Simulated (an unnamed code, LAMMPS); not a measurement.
# How settings change the result for glassy 52SiO2-27Al2O3-10ZnO-10SrO (mol %) (4167 atoms), part 2 of 3

Aim: see how far forces, energy, pressure and gap of glassy 52SiO2-27Al2O3-10ZnO-10SrO (mol %) (4167 atoms) move when the settings change, and what each change costs.

unnamed code; Kohn-Sham DFT, PBE, PAW (set soft_2), localised support functions (medium).

The cell: 651 Si, 676 Al, 131 Zn, 131 Sr and 2578 O. The quench rate of 1000 K/ps is many orders above laboratory rates. The network of bonds at the start is that of the classical potential that made the cell. Only the Γ point is sampled, in a cell whose shortest periodic width is 37 Å.

So far. Step 4 (Functional revPBE): Forces differ from the reference by 42 meV/Å r.m.s., 5.4 % of their size; the pressure by +2.8 GPa and the gap by +0.13 eV.

### Step 5. JTH PAW set

Another set of potentials is tried, to see how much of the result hangs on them.

This step: Kohn-Sham DFT, PBE, PAW (jth set), localised support functions (medium) (unnamed code).

Contents of input.yaml:

```yaml
crystal:
  lattice:
    - [37.28093, 0.0, 0.0]
    - [0.0, 37.28093, 0.0]
    - [0.0, 0.0, 37.28093]
  atoms:
    [... the 4167 atom lines of step 3 ...]
kpoints:
  mp_grid: { grid: [1, 1, 1] }
hamiltonian:
  xc: pbe
  pseudopotentials: { kind: paw, source: jth }
scf:
  occupations: { method: fixed }
  eigensolver: { kind: { support_functions: { accuracy: medium } } }
  mixing: { beta: 0.2 }
  max_iter: 150
output:
  forces: true
  stress: true
  populations: true
  dos:
    method: { smearing: { sigma: 0.1 } }
    de: 0.1
    projected: { site_lists: { Al: [Al], O: [O], Si: [Si], Sr: [Sr], Zn: [Zn] } }
  eigenvalues: true
```

The run is started by

```sh
$ dft run input.yaml --threads 32 --pin off --max-ram 143360MiB --backend cuda --events-out ev --progress --plain --runs-dir out
```

Numbers of over 12 decimals in the logs are rounded to 6 here.

What it wrote:

```text
Warning: scf.eigensolver.kind.support_functions: disabling space-group detection — the functions' gradient is summed over unrotated k-points, so no spatial operation reduces the k-mesh or symmetrises the density; time reversal is kept, so that k and −k are solved as one point where they differ and the mesh holds both, and exact exchange and, on two spinor components, a DFT+U term hold to it where the run has them: [...]
Warning: <dir> the checks of this Si dataset prove no rule for summing its radial tables, as where they were carried onto another mesh than they were made on, and Gregory's rule is taken, under which a leading mesh point left out moves its sums only by what lay on the interval it spanned. [...]
Warning: <dir> the checks of this Al dataset prove no rule for summing its radial tables, as where they were carried onto another mesh than they were made on, and Gregory's rule is taken, under which a leading mesh point left out moves its sums only by what lay on the interval it spanned. [...]
Warning: <dir> the checks of this Zn dataset prove no rule for summing its radial tables, as where they were carried onto another mesh than they were made on, and Gregory's rule is taken, under which a leading mesh point left out moves its sums only by what lay on the interval it spanned. [...]
Warning: <dir> the checks of this Sr dataset prove no rule for summing its radial tables, as where they were carried onto another mesh than they were made on, and Gregory's rule is taken, under which a leading mesh point left out moves its sums only by what lay on the interval it spanned. [...]
Warning: <dir> the checks of this O dataset prove no rule for summing its radial tables, as where they were carried onto another mesh than they were made on, and Gregory's rule is taken, under which a leading mesh point left out moves its sums only by what lay on the interval it spanned. [...]
settings of this run that can trade accuracy for cost: scf.eigensolver.kind.support_functions [...]
Zn: the atomic-orbital manifold (DFT+U, Löwdin projections, local orbitals and cRPA, Wannier's trial orbitals, embedding regions) does not hold these wavefunctions of the record as the file stores them: 0S (norm 16.808163, read as unbound), 0P (norm 5.918536, [...]
Sr: projections on atomic orbitals take those of the free atom [Ar 3d10] 4s2 4p6 4d0 5s2, of charge +0.00 (hamiltonian.pseudopotentials.projection_atoms); the dataset's partial waves leave at most 1.9e-6 of an orbital's norm unspanned inside its sphere
Engine: dft, aarch64-unknown-linux-gnu
Pseudopotentials: kind: paw
Pseudopotential: Si, paw, valence charge 4, recommended cutoff 390 eV (normal), Si.paw
Pseudopotential: Al, paw, valence charge 3, recommended cutoff 570 eV (normal), Al.paw
Pseudopotential: Zn, paw, valence charge 12, recommended cutoff 1080 eV (normal), Zn.paw
Pseudopotential: Sr, paw, valence charge 10, recommended cutoff 690 eV (normal), Sr.paw
Pseudopotential: O, paw, valence charge 6, recommended cutoff 1380 eV (normal), O.paw
[... 5 lines on functional and potentials left out ...]
Error: memory limit exceeded: the `scf loop` phase needs 191.23 GiB against the run's memory maximum of 140.00 GiB; largest carriers: density buffers mirrored for solves 41.46 GiB, kept support functions 36.38 GiB, ion tables 34.24 GiB, iteration grids 21.36 GiB, support functions 20.52 GiB; [...]
with nothing else changed it takes a maximum of at least 191.24 GiB, with nothing to spare, and 210.36 GiB leaves up to a tenth: --max-ram 210.36GiB where that set the maximum, else more of the term that did, and with no share typed, where 210.36 GiB is over 0.88 of the host's memory or its container's limit, [...]
```

Elapsed: 6.7 s, on 1 × NVIDIA GB200 with 32 threads of Arm Neoverse V2, shared host; peak memory 29 GiB.

That memory is the host's.

The run ended with an error.

The program's message: “Error: memory limit exceeded: the `scf loop` phase needs 191.23 GiB against the run's memory maximum of 140.00 GiB; largest carriers: density buffers mirrored for solves 41.46 GiB, kept support functi …”

The refusal is over memory: the job needs 191.23 GiB where 140.00 GiB were allowed.

### Step 6. JTH PAW set

After the refusal for memory the run is tried again with basis.xc_grid typed, in the hope of saving memory. Against the reference, the potentials change and the exchange-correlation grid changes.

input.yaml: that of step 5 with these lines changed.

```diff
@@ -26 +26,3 @@
   eigenvalues: true
+basis:
+  xc_grid: 1
```

What it wrote:

```text
Warning: scf.eigensolver.kind.support_functions: disabling space-group detection — the functions' gradient is summed over unrotated k-points, so no spatial operation reduces the k-mesh or symmetrises the density; time reversal is kept, so that k and −k are solved as one point where they differ and the mesh holds both, and exact exchange and, on two spinor components, a DFT+U term hold to it where the run has them: [...]
Warning: <dir> the checks of this Si dataset prove no rule for summing its radial tables, as where they were carried onto another mesh than they were made on, and Gregory's rule is taken, under which a leading mesh point left out moves its sums only by what lay on the interval it spanned. [...]
Warning: <dir> the checks of this Al dataset prove no rule for summing its radial tables, as where they were carried onto another mesh than they were made on, and Gregory's rule is taken, under which a leading mesh point left out moves its sums only by what lay on the interval it spanned. [...]
Warning: <dir> the checks of this Zn dataset prove no rule for summing its radial tables, as where they were carried onto another mesh than they were made on, and Gregory's rule is taken, under which a leading mesh point left out moves its sums only by what lay on the interval it spanned. [...]
Warning: <dir> the checks of this Sr dataset prove no rule for summing its radial tables, as where they were carried onto another mesh than they were made on, and Gregory's rule is taken, under which a leading mesh point left out moves its sums only by what lay on the interval it spanned. [...]
Warning: <dir> the checks of this O dataset prove no rule for summing its radial tables, as where they were carried onto another mesh than they were made on, and Gregory's rule is taken, under which a leading mesh point left out moves its sums only by what lay on the interval it spanned. [...]
Warning: support functions under the default level of basis.xc_grid: at basis.xc_grid: 1 exchange and correlation are summed on fewer points, where forces can miss the bounds of the functions' level; take no difference of energies between a run at 1 and one at another level, and run at basis.xc_grid: [...]
settings of this run that can trade accuracy for cost: scf.eigensolver.kind.support_functions [...]
Zn: the atomic-orbital manifold (DFT+U, Löwdin projections, local orbitals and cRPA, Wannier's trial orbitals, embedding regions) does not hold these wavefunctions of the record as the file stores them: 0S (norm 16.808163, read as unbound), 0P (norm 5.918536, [...]
Sr: projections on atomic orbitals take those of the free atom [Ar 3d10] 4s2 4p6 4d0 5s2, of charge +0.00 (hamiltonian.pseudopotentials.projection_atoms); the dataset's partial waves leave at most 1.9e-6 of an orbital's norm unspanned inside its sphere
Engine: dft, aarch64-unknown-linux-gnu
Pseudopotentials: kind: paw
Pseudopotential: Si, paw, valence charge 4, recommended cutoff 390 eV (normal), Si.paw
Pseudopotential: Al, paw, valence charge 3, recommended cutoff 570 eV (normal), Al.paw
Pseudopotential: Zn, paw, valence charge 12, recommended cutoff 1080 eV (normal), Zn.paw
Pseudopotential: Sr, paw, valence charge 10, recommended cutoff 690 eV (normal), Sr.paw
Pseudopotential: O, paw, valence charge 6, recommended cutoff 1380 eV (normal), O.paw
[... 5 lines on functional and potentials left out ...]
Error: memory limit exceeded: the `scf loop` phase needs 171.87 GiB against the run's memory maximum of 140.00 GiB; largest carriers: density buffers mirrored for solves 45.73 GiB, kept support functions 36.38 GiB, iteration grids 29.91 GiB, support functions 20.52 GiB, ion tables 11.22 GiB; [...]
with nothing else changed it takes a maximum of at least 171.88 GiB, with nothing to spare, and 189.07 GiB leaves up to a tenth: --max-ram 189.07GiB where that set the maximum, else more of the term that did, and with no share typed, where 189.07 GiB is over 0.88 of the host's memory or its container's limit, [...]
```

Wall time 9.5 s (1 × NVIDIA GB200 with 32 threads); peak memory 28 GiB.

That memory is the host's.

The run ended with an error.

The program's message: “Error: memory limit exceeded: the `scf loop` phase needs 171.87 GiB against the run's memory maximum of 140.00 GiB; largest carriers: density buffers mirrored for solves 45.73 GiB, kept support functi …”

The refusal is over memory: the job needs 171.87 GiB where 140.00 GiB were allowed.

### Step 7. Dispersion D3(BJ)+ATM

Semilocal functionals miss long-range dispersion, so a term for it is added. Such a term doesn't depend on the density, so the levels stay.

This step: Kohn-Sham DFT, PBE+D3(BJ) with three-body term, PAW (set soft_2), localised support functions (medium) (unnamed code).

input.yaml: that of step 6 with these lines changed.

```diff
@@ -11,3 +11,3 @@
   xc: pbe
-  pseudopotentials: { kind: paw, source: jth }
+  dispersion: d3bjatm
 scf:
@@ -22,3 +22,3 @@
   dos:
-    method: { smearing: { sigma: 0.1 } }
+    method: { smearing: { sigma: 0.15 } }
     de: 0.1
@@ -26,3 +26 @@
   eigenvalues: true
-basis:
-  xc_grid: 1
```

What it wrote:

```text
[...]
GPU FFT provider: cuFFT
GPU libraries: cuBLAS 13.8.1, cuFFT 12.4.0, cuSOLVER 12.3.2
[...]
Crystal: 4167 atoms, lattice volume = 51815.562 Å³
Basis set: ecut = 464 eV, 1175919 PW (Γ), exchange–correlation on 540×540×540 points (8 copies of the dense FFT grid, shifted against one another)
Bands: 13790, of which v1, the nominal top of the filled ones, is band 11491 counted from 1 (11490 counted from 0)
Symmetry: 1 space group operations
k-points: 1
[...]
GPU buffer pool allocated for 19683000 grid points (all kernels)
[...]
SCF iter   1: F=—  HF=-3143916.497802 eV  |F-HF|=—  |Δ(HF+E_count)|=         —  Δρ=1.22e-1  dr2=7.45e3  ethr=1.00e-1
[...]
SCF iter  19: F=—  HF=-3144449.684816 eV  |F-HF|=—  |Δ(HF+E_count)|=   7.69e-2  Δρ=6.43e-6  dr2=1.60e-5  ethr=1.68e-10  κ⁻¹=3.2e-5(r=7)
SCF iter  20: F=-3144449.750727 eV  HF=-3144449.750727 eV  |F-HF|=2.98e-7  |Δ(HF+E_count)|=   6.59e-2  Δρ=3.53e-6  dr2=6.29e-6  ethr=6.97e-11
SCF 1 converged in 20 iterations: F = -3144451.058774 eV  dr2 = 6.29e-6
[...]
SCF converged after 20 iterations
[...]
Free energy (F): -3144451.058774 eV
[...]
Internal energy: -3144451.058774 eV  (E = F + TS)
E sigma→0 (E₀):  -3144451.058774 eV
Fermi energy:    5.782892 eV
[...]
Σ components = -3144451.058774   (vs F -3144451.058774, Δ=0.00e0)
--- Forces (eV/Å), atoms counted from 1 ---
[... 4167 lines of forces left out ...]
  max |Σ_I F_I| component: 2.92e-2 eV/Å
--- Stress (GPa, compression-positive) ---
        6.315021      -0.064553      -0.262163
       -0.064554       6.052286       0.116087
       -0.262163       0.116088       6.543087
  P = ⅓ Tr σ = 6.3035 GPa (63.035 kbar)
--- Band table (eV) ---
[... left out ...]
--- Löwdin populations: 4167 sites ---
  site symbol       q [e]
[... 4167 lines, one an atom, left out ...]
  spilling = 0.011165 (of n_electrons = 22982.000000)
```

Run time: 4.6 min. Hardware: 1 × NVIDIA GB200 with 32 threads; peak memory 34 GiB.

That memory is the host's; the program planned up to 106 GiB on the GPU.

Forces differ from the reference by 8.2 meV/Å r.m.s., 1.0 % of their size; the pressure by -2.0 GPa.

Runs without a result: JTH PAW set (refused); JTH PAW set (refused).

### Step 8. The ladder side by side

Each row is set against the support-function reference (Kohn-Sham DFT, PBE, PAW (set soft_2), localised support functions (medium); r.m.s. force component 0.790 eV/Å). Times are for 1 × NVIDIA GB200 with 32 threads of Arm Neoverse V2, shared host. The reference's time includes grids, which some other runs skip.

| run | Δ force, r.m.s. (meV/Å) | share of r.m.s. force (%) | Δ pressure (GPa) | Δ gap (eV) | cycles | time | host memory (GiB) | planned on the GPU (GiB) |
| --- | --- | --- | --- | --- | --- | --- | --- | --- |
| reference | - | - | - | - | 20 | 4.3 min | 34 | 106 |
| functional revPBE | 42.4 | 5.37 | 2.76 | 0.130 | 20 | 4.3 min | 34 | 106 |
| dispersion D3(BJ)+ATM | 8.20 | 1.04 | -2.02 | 0 | 20 | 4.6 min | 34 | 106 |

### Step 9. The reference in detail

The comparisons rest on this run, so its electronic structure is set out here.

Neighbours are counted within 2.38 Å (O-Al), 2.12 Å (O-Si), 3.27 Å (O-Sr), 2.50 Å (O-Zn).

Length of the force by element and coordination:

| element | coordination | atoms | mean length of the force (eV/Å) | spread | least | most |
| --- | --- | --- | --- | --- | --- | --- |
| Al | all | 676 | 0.894 | 0.369 | 0.0973 | 2.41 |
| Al | 4 | 539 | 0.892 | 0.363 | 0.0973 | 2.41 |
| Al | 5 | 123 | 0.895 | 0.395 | 0.103 | 2.13 |
| Al | 6 | 14 | 0.955 | 0.357 | 0.211 | 1.47 |
| O | all | 2578 | 1.32 | 0.588 | 0.0426 | 4.23 |
| O | 1 | 1 | 2.31 | 0 | 2.31 | 2.31 |
| O | 2 | 1028 | 1.29 | 0.578 | 0.109 | 4.23 |
| O | 3 | 1353 | 1.34 | 0.590 | 0.0426 | 3.45 |
| O | 4 | 191 | 1.35 | 0.610 | 0.137 | 3.14 |
| O | 5 | 5 | 1.54 | 0.649 | 0.699 | 2.39 |
| Si | all | 651 | 1.43 | 0.610 | 0.204 | 3.83 |
| Sr | all | 131 | 0.660 | 0.274 | 0.206 | 1.47 |
| Sr | 4 | 4 | 0.830 | 0.244 | 0.543 | 1.16 |
| Sr | 5 | 11 | 0.778 | 0.326 | 0.231 | 1.47 |
| Sr | 6 | 41 | 0.666 | 0.294 | 0.206 | 1.25 |
| Sr | 7 | 36 | 0.645 | 0.214 | 0.280 | 1.20 |
| Sr | 8 | 25 | 0.621 | 0.296 | 0.253 | 1.40 |
| Sr | 9 | 12 | 0.655 | 0.216 | 0.367 | 0.958 |
| Sr | 10 | 2 | 0.359 | 0.037 | 0.323 | 0.396 |
| Zn | all | 131 | 0.845 | 0.383 | 0.183 | 2.10 |
| Zn | 3 | 11 | 0.837 | 0.309 | 0.417 | 1.53 |
| Zn | 4 | 86 | 0.903 | 0.398 | 0.199 | 2.10 |
| Zn | 5 | 32 | 0.654 | 0.278 | 0.183 | 1.56 |
| Zn | 6 | 2 | 1.41 | 0.0333 | 1.37 | 1.44 |

Löwdin charges by element and coordination (they lack the spilled electrons, 0.062 e an atom on average):

```csv
element,coordination,atoms,mean charge (e),spread,least,most
Al,all,676,1.33,0.0461,1.17,1.47
Al,4,539,1.34,0.0454,1.17,1.47
Al,5,123,1.31,0.043,1.18,1.39
Al,6,14,1.29,0.0333,1.23,1.34
O,all,2578,-0.859,0.0678,-1.35,-0.719
O,1,1,-0.869,0,-0.869,-0.869
O,2,1028,-0.829,0.0477,-1.05,-0.742
O,3,1353,-0.873,0.0668,-1.11,-0.719
O,4,191,-0.922,0.0881,-1.35,-0.769
O,5,5,-0.958,0.0806,-1.05,-0.855
Si,all,651,1.74,0.0347,1.58,1.82
Sr,all,131,1.84,0.0272,1.75,1.90
Sr,4,4,1.83,0.0146,1.81,1.84
Sr,5,11,1.82,0.0382,1.75,1.88
Sr,6,41,1.84,0.0267,1.76,1.88
Sr,7,36,1.83,0.0204,1.79,1.88
Sr,8,25,1.85,0.0258,1.81,1.90
Sr,9,12,1.86,0.0258,1.81,1.90
Sr,10,2,1.86,0.0082,1.86,1.87
Zn,all,131,1.52,0.0213,1.47,1.57
Zn,3,11,1.50,0.013,1.48,1.52
Zn,4,86,1.52,0.0203,1.47,1.55
Zn,5,32,1.53,0.0212,1.48,1.57
Zn,6,2,1.53,0.0077,1.53,1.54
```

States in the cell by windows of 1 eV, zero at the Fermi level; some projections on atomic orbitals stand beside the total:

| from (eV) | to (eV) | total | O p | Zn d |
| --- | --- | --- | --- | --- |
| -14 | -13 | 0.0 | 0.0 | 0.0 |
| -13 | -12 | 0.1 | 0.1 | 0.0 |
| -12 | -11 | 44.3 | 29.6 | 0.1 |
| -11 | -10 | 226.8 | 153.0 | 0.7 |
| -10 | -9 | 414.5 | 286.2 | 3.1 |
| -9 | -8 | 711.8 | 507.6 | 16.4 |
| -8 | -7 | 1405.0 | 964.3 | 150.6 |
| -7 | -6 | 2090.0 | 1259.0 | 506.6 |
| -6 | -5 | 2280.0 | 1573.0 | 377.8 |
| -5 | -4 | 2504.0 | 2100.0 | 116.8 |
| -4 | -3 | 2715.0 | 2446.0 | 62.0 |
| -3 | -2 | 2643.0 | 2457.0 | 44.0 |
| -2 | -1 | 1505.3 | 1418.4 | 19.9 |
| -1 | 0 | 235.0 | 221.8 | 2.2 |
| 0 | 1 | 3.2 | 3.0 | 0.1 |
| 1 | 2 | 16.4 | 2.1 | 0.1 |

With fixed occupations the program's Fermi level is the highest filled level; weight inside the gap is the broadening of levels at its edges.

Between -26 and -14 eV lie 5943 more states.

Not all projections were asked for or kept, so they needn't add up to the total.

The levels nearest the highest filled one (over half full), pooled over k-points and spins:

```
level less the highest filled one (eV)  occupation
                                -0.194           2
                                -0.164           2
                                -0.163           2
                                -0.114           2
                               -0.0602           2
                                     0           2
                                  1.38           0
                                  1.63           0
                                  1.77           0
                                  1.80           0
                                  1.81           0
                                  1.83           0
```

Mean Löwdin charges: Al +1.33, O -0.86, Si +1.74, Sr +1.84, Zn +1.52 e (they miss 1.1 % of the electrons, so they add up to more than the cell's charge).

[end of part 2 of 3]

[Logs are printed without paths, hosts, clocks, repeated set-up lines and the standing remarks that a program may print on its own settings, such as how far it seeks lower states.]

[Hosts, paths, dates, database ids (printed as entryN), source tags and the programs' standing remarks are cut or masked in the printed files.]
